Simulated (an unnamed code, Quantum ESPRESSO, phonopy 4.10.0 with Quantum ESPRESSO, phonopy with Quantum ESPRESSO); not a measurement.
# LiBe3 (Pm-3m): what a setting does to phonons from forces, part 2 of 3

Wanted: convergence of finite-displacement phonons of LiBe3 (Pm-3m).

Quantum ESPRESSO 7.5; DFT LDA, plane waves, GBRV ultrasoft pseudopotentials (first level; the others are named where they enter).

So far, highest optical zone-centre mode (no LO-TO term) (cm⁻¹): step 5 (from forces to phonons, k mesh 16×16×16) 673; step 7 (k-mesh 5×5×5) 670.

The structure was built from a prototype and need not be the compound's stable phase.

## (8) The two compared: Quantum ESPRESSO LDA GBRV ultrasoft 45 (own cell), k 16x16x16 and Quantum ESPRESSO LDA GBRV ultrasoft 45, k 5x5x5

Both runs label their modes, so like is set beside like.

Worked out from the results:

```
root-mean-square difference : 7.12 cm⁻¹
largest difference          : 11.15 cm⁻¹
```

Optical modes, paired by symmetry label. Frequencies side by side, by row:

```
q (reciprocal lattice)  mode  Quantum ESPRESSO LDA GBRV ultrasoft 45 (own cell), k 16x16x16 (cm⁻¹)  Quantum ESPRESSO LDA GBRV ultrasoft 45, k 5x5x5 (cm⁻¹)
                 0 0 0     4                                                                 476.7                                                   465.5
                 0 0 0     5                                                                 476.7                                                   465.5
                 0 0 0     6                                                                 476.7                                                   465.5
                 0 0 0     7                                                                 542.1                                                   538.2
                 0 0 0     8                                                                 542.1                                                   538.2
                 0 0 0     9                                                                 542.1                                                   538.2
                 0 0 0    10                                                                 673.3                                                   669.8
                 0 0 0    11                                                                 673.3                                                   669.8
                 0 0 0    12                                                                 673.3                                                   669.8
```

The largest difference on the solved modes is 11.2 cm⁻¹, 1.7 % of the first level's highest frequency, on a mode that goes from 477 to 466 cm⁻¹.

## (9) Forces on displaced atoms, k mesh 7×7×7

The input, forces.py:

```python
import os
import numpy as np
from ase.io import read, write
from ase.calculators.espresso import Espresso, EspressoProfile
from glob import glob

def calculator(label):
    return Espresso(profile=EspressoProfile(command='mpirun -n 4 pw.x -nk 4', pseudo_dir=os.path.abspath('pseudo')), directory=label,
                    pseudopotentials={'Li': 'Li.upf', 'Be': 'Be.upf'}, kpts=(7, 7, 7),
                    input_data=dict(ecutwfc=45.0, ecutrho=270.0, occupations='smearing', smearing='fd', degauss=0.00735, conv_thr=1e-10,
                                    mixing_beta=0.7, electron_maxstep=200, tprnfor=True, tstress=False, disk_io='none'))

forces = []
for name in sorted(glob('POSCAR-*')):
    atoms = read(name, format='vasp')
    atoms.calc = calculator(name.replace('POSCAR', 'disp'))
    forces.append(atoms.get_forces())
    print(name, 'energy', round(atoms.get_potential_energy(), 6), 'eV  largest force', round(float(abs(forces[-1]).max()), 5), 'eV/A', flush=True)
np.save('forces.npy', np.array(forces))
```

The input, POSCAR:

```
Li Be
 1.0000000000000000
     3.2590830999999980    0.0000000000000000    0.0000000000000000
     0.0000000000000000    3.2590830999999980    0.0000000000000000
     0.0000000000000000    0.0000000000000000    3.2590830999999980
 Li  Be 
   1   3
Direct
  0.0000000000000000  0.0000000000000000  0.0000000000000000
  0.0000000000000000  0.5000000000000000  0.5000000000000000
  0.5000000000000000  0.0000000000000000  0.5000000000000000
  0.5000000000000000  0.5000000000000000  0.0000000000000000
```

The input, displace.py:

```python
import phonopy
from phonopy.interface.calculator import read_crystal_structure, write_supercells_with_displacements

cell, info = read_crystal_structure('POSCAR', interface_mode='vasp')
ph = phonopy.Phonopy(cell, supercell_matrix=[1, 1, 1], primitive_matrix='P')
ph.generate_displacements(distance=0.02)
write_supercells_with_displacements('vasp', ph.supercell, ph.supercells_with_displacements)
ph.save('phonopy_disp.yaml')
print(len(ph.supercells_with_displacements), 'displaced supercells of', len(ph.supercell), 'atoms')
```

Command:

```bash
> python displace.py
> python forces.py
```

The program printed:

```text
POSCAR-001 energy -1336.207338 eV  largest force 0.17293 eV/A
POSCAR-002 energy -1336.207714 eV  largest force 0.11038 eV/A
```

The largest force components lie between 0.11 and 0.17 eV/Å.

## (10) Force constants by phonopy, k mesh 7×7×7

The input, phonons.py:

```python
import numpy as np
import phonopy

ph = phonopy.load('phonopy_disp.yaml', produce_fc=False, is_nac=False)
f = np.load('forces.npy')
ph.forces = f - f.mean(axis=1, keepdims=True)
ph.produce_force_constants()
ph.symmetrize_force_constants()
ph.run_qpoints([[0, 0, 0]])
print('THz', np.round(ph.qpoints.frequencies[0], 3))
ph.set_irreps([0, 0, 0], degeneracy_tolerance=0.05)
ph.show_irreps()
```

Command:

```bash
> python phonons.py
```

The program printed:

```text
THz [-0.    -0.     0.    14.563 14.563 14.563 16.184 16.184 16.184 20.259
 20.259 20.259]

-------------------------------
  Irreducible representations
-------------------------------
q-point: [0. 0. 0.]
Point group: m-3m
Point group at q-point: m-3m

Original rotation matrices:

     1         2         3         4         5         6
 --------  --------  --------  --------  --------  --------
  1  0  0  -1  0  0   0 -1  0   0  1  0  -1  0  0   1  0  0
  0  1  0   0 -1  0   1  0  0  -1  0  0   0 -1  0   0  1  0
  0  0  1   0  0 -1   0  0  1   0  0 -1   0  0  1   0  0 -1

     7         8         9        10        11        12
 --------  --------  --------  --------  --------  --------
[...]
13        14        15        16        17        18
 --------  --------  --------  --------  --------  --------
[...]
37        38        39        40        41        42
[...]
43        44        45        46        47        48
[...]
Transformation matrix:

 1.000  0.000  0.000
 0.000  1.000  0.000
 0.000  0.000  1.000
[...]
C4^2       sgh       C2        sgd       C3        S6
[...]
C2        sgd       C3        S6        C4        S4
[...]
C3        S6        C2        sgd       C3        S6
[...]
C4        S4        C3        S6        C4        S4
[...]
C3        S6        C2        sgd       C3        S6
 --------  --------  --------  --------  --------  --------
[...]
C2        sgd       C3        S6        C4        S4
 --------  --------  --------  --------  --------  --------
[...]
0  0 -1   0  0  1   0  0 -1   0  0  1   0  0 -1   0  0  1
  0 -1  0   0  1  0  -1  0  0   1  0  0   0  1  0   0 -1  0

Character table:

  1 (  -0.000): T1u
    ( 3,   0.0) ( 3, 180.0) ( 1,   0.0) ( 1, 180.0) ( 1, 180.0) ( 1,   0.0)
    ( 1,   0.0) ( 1, 180.0) ( 1, 180.0) ( 1,   0.0) ( 1, 180.0) ( 1,   0.0)
    ( 1, 180.0) ( 1,   0.0) ( 1, 180.0) ( 1,   0.0) ( 0,   0.0) ( 0,   0.0)
[...]
4 (  14.563): T1u
[...]
7 (  16.184): T2u
[...]
10 (  20.259): T1u
[...]
( 0,   0.0) ( 0,   0.0) ( 1, 180.0) ( 1,   0.0) ( 0,   0.0) ( 0,   0.0)
    ( 1, 180.0) ( 1,   0.0) ( 0,   0.0) ( 0,   0.0) ( 1,   0.0) ( 1, 180.0)
```

The highest optical mode goes from 673.3 cm⁻¹ in the first run to 675.8 cm⁻¹ in the same cell.

## (11) The two compared: Quantum ESPRESSO LDA GBRV ultrasoft 45 (own cell), k 16x16x16 and Quantum ESPRESSO LDA GBRV ultrasoft 45, k 7x7x7

Worked out from the results:

```yaml
root_mean_square_difference: 5.6 cm⁻¹
largest_difference: 9.09 cm⁻¹
```

Optical modes, paired by symmetry label. Frequencies side by side, by row:

```
q (reciprocal lattice)  mode  Quantum ESPRESSO LDA GBRV ultrasoft 45 (own cell), k 16x16x16 (cm⁻¹)  Quantum ESPRESSO LDA GBRV ultrasoft 45, k 7x7x7 (cm⁻¹)
                 0 0 0     4                                                                 476.7                                                   485.8
                 0 0 0     5                                                                 476.7                                                   485.8
                 0 0 0     6                                                                 476.7                                                   485.8
                 0 0 0     7                                                                 542.1                                                   539.8
                 0 0 0     8                                                                 542.1                                                   539.8
                 0 0 0     9                                                                 542.1                                                   539.8
                 0 0 0    10                                                                 673.3                                                   675.8
                 0 0 0    11                                                                 673.3                                                   675.8
                 0 0 0    12                                                                 673.3                                                   675.8
```

The largest difference on the solved modes is 9.1 cm⁻¹, 1.4 % of the first level's highest frequency, on a mode that goes from 477 to 486 cm⁻¹.

## (12) Forces on displaced atoms, k mesh 10×10×10

Changes to forces.py since step 9:

```diff
@@ -8,3 +8,3 @@
     return Espresso(profile=EspressoProfile(command='mpirun -n 4 pw.x -nk 4', pseudo_dir=os.path.abspath('pseudo')), directory=label,
-                    pseudopotentials={'Li': 'Li.upf', 'Be': 'Be.upf'}, kpts=(7, 7, 7),
+                    pseudopotentials={'Li': 'Li.upf', 'Be': 'Be.upf'}, kpts=(10, 10, 10),
                     input_data=dict(ecutwfc=45.0, ecutrho=270.0, occupations='smearing', smearing='fd', degauss=0.00735, conv_thr=1e-10,
```

POSCAR is that of step 9.

displace.py is that of step 9.

Command:

```bash
> python displace.py
> python forces.py
```

The program printed:

```text
POSCAR-001 energy -1336.233003 eV  largest force 0.17237 eV/A
POSCAR-002 energy -1336.233404 eV  largest force 0.10977 eV/A
```

The largest force components lie between 0.11 and 0.17 eV/Å.

## (13) Force constants by phonopy, k mesh 10×10×10

phonons.py is that of step 10.

Command:

```bash
> python phonons.py
```

The program printed:

```text
THz [-0.     0.     0.    14.253 14.253 14.253 16.253 16.253 16.253 20.17
 20.17  20.17 ]

-------------------------------
  Irreducible representations
-------------------------------
q-point: [0. 0. 0.]
Point group: m-3m
Point group at q-point: m-3m

Original rotation matrices:

     1         2         3         4         5         6
 --------  --------  --------  --------  --------  --------
  1  0  0  -1  0  0   0 -1  0   0  1  0  -1  0  0   1  0  0
  0  1  0   0 -1  0   1  0  0  -1  0  0   0 -1  0   0  1  0
  0  0  1   0  0 -1   0  0  1   0  0 -1   0  0  1   0  0 -1

     7         8         9        10        11        12
 --------  --------  --------  --------  --------  --------
[...]
13        14        15        16        17        18
 --------  --------  --------  --------  --------  --------
[...]
37        38        39        40        41        42
[...]
43        44        45        46        47        48
[...]
Transformation matrix:

 1.000  0.000  0.000
 0.000  1.000  0.000
 0.000  0.000  1.000

[...]
C4^2       sgh       C2        sgd       C3        S6
[...]
C2        sgd       C3        S6        C4        S4
[...]
C3        S6        C2        sgd       C3        S6
[...]
C4        S4        C3        S6        C4        S4
[...]
C3        S6        C2        sgd       C3        S6
 --------  --------  --------  --------  --------  --------
[...]
C2        sgd       C3        S6        C4        S4
 --------  --------  --------  --------  --------  --------
[...]
0  0 -1   0  0  1   0  0 -1   0  0  1   0  0 -1   0  0  1
  0 -1  0   0  1  0  -1  0  0   1  0  0   0  1  0   0 -1  0

Character table:

  1 (  -0.000): T1u
    ( 3,   0.0) ( 3, 180.0) ( 1,   0.0) ( 1, 180.0) ( 1, 180.0) ( 1,   0.0)
    ( 1,   0.0) ( 1, 180.0) ( 1, 180.0) ( 1,   0.0) ( 1, 180.0) ( 1,   0.0)
    ( 1, 180.0) ( 1,   0.0) ( 1, 180.0) ( 1,   0.0) ( 0,   0.0) ( 0,   0.0)
[...]
4 (  14.253): T1u
[...]
7 (  16.253): T2u
[...]
10 (  20.170): T1u
[...]
( 0,   0.0) ( 0,   0.0) ( 1, 180.0) ( 1,   0.0) ( 0,   0.0) ( 0,   0.0)
    ( 1, 180.0) ( 1,   0.0) ( 0,   0.0) ( 0,   0.0) ( 1,   0.0) ( 1, 180.0)
```

The highest optical mode goes from 673.3 cm⁻¹ in the first run to 672.8 cm⁻¹ in the same cell.

## (14) Side by side: Quantum ESPRESSO LDA GBRV ultrasoft 45 (own cell), k 16x16x16 and Quantum ESPRESSO LDA GBRV ultrasoft 45, k 10x10x10

Modes are paired by rank here, not by symmetry.

Numbers from this step:

| Quantity | Value |
| --- | --- |
| root-mean-square difference | 0.78 cm⁻¹ |
| largest difference | 1.24 cm⁻¹ |

Mode numbers are those of the first run; the acoustic modes at Γ are left out. Frequencies side by side, by row:

```
q (reciprocal lattice)  mode  Quantum ESPRESSO LDA GBRV ultrasoft 45 (own cell), k 16x16x16 (cm⁻¹)  Quantum ESPRESSO LDA GBRV ultrasoft 45, k 10x10x10 (cm⁻¹)
                 0 0 0     4                                                                 476.7                                                      475.4
                 0 0 0     5                                                                 476.7                                                      475.4
                 0 0 0     6                                                                 476.7                                                      475.4
                 0 0 0     7                                                                 542.1                                                      542.1
                 0 0 0     8                                                                 542.1                                                      542.1
                 0 0 0     9                                                                 542.1                                                      542.1
                 0 0 0    10                                                                 673.3                                                      672.8
                 0 0 0    11                                                                 673.3                                                      672.8
                 0 0 0    12                                                                 673.3                                                      672.8
```

The largest difference on the solved modes is 1.24 cm⁻¹, 0.18 % of the first level's highest frequency.

## (15) Forces on displaced atoms, k mesh 14×14×14

Changes to forces.py since step 12:

```diff
@@ -8,3 +8,3 @@
     return Espresso(profile=EspressoProfile(command='mpirun -n 4 pw.x -nk 4', pseudo_dir=os.path.abspath('pseudo')), directory=label,
-                    pseudopotentials={'Li': 'Li.upf', 'Be': 'Be.upf'}, kpts=(10, 10, 10),
+                    pseudopotentials={'Li': 'Li.upf', 'Be': 'Be.upf'}, kpts=(14, 14, 14),
                     input_data=dict(ecutwfc=45.0, ecutrho=270.0, occupations='smearing', smearing='fd', degauss=0.00735, conv_thr=1e-10,
```

POSCAR is that of step 12.

displace.py is that of step 12.

Command:

```bash
> python displace.py
> python forces.py
```

The program printed:

```text
POSCAR-001 energy -1336.232555 eV  largest force 0.1726 eV/A
POSCAR-002 energy -1336.232952 eV  largest force 0.11001 eV/A
```

The largest force components lie between 0.11 and 0.17 eV/Å.

(Continued in part 3 of 3.)

[Host names and launcher messages were left out of these logs when they were recorded.]

[Logs are printed without paths, hosts, clocks, repeated set-up lines and the standing remarks that a program may print on its own settings, such as how far it seeks lower states.]

[Hosts, paths, dates, database ids (printed as entryN), source tags and the programs' standing remarks are cut or masked in the printed files.]
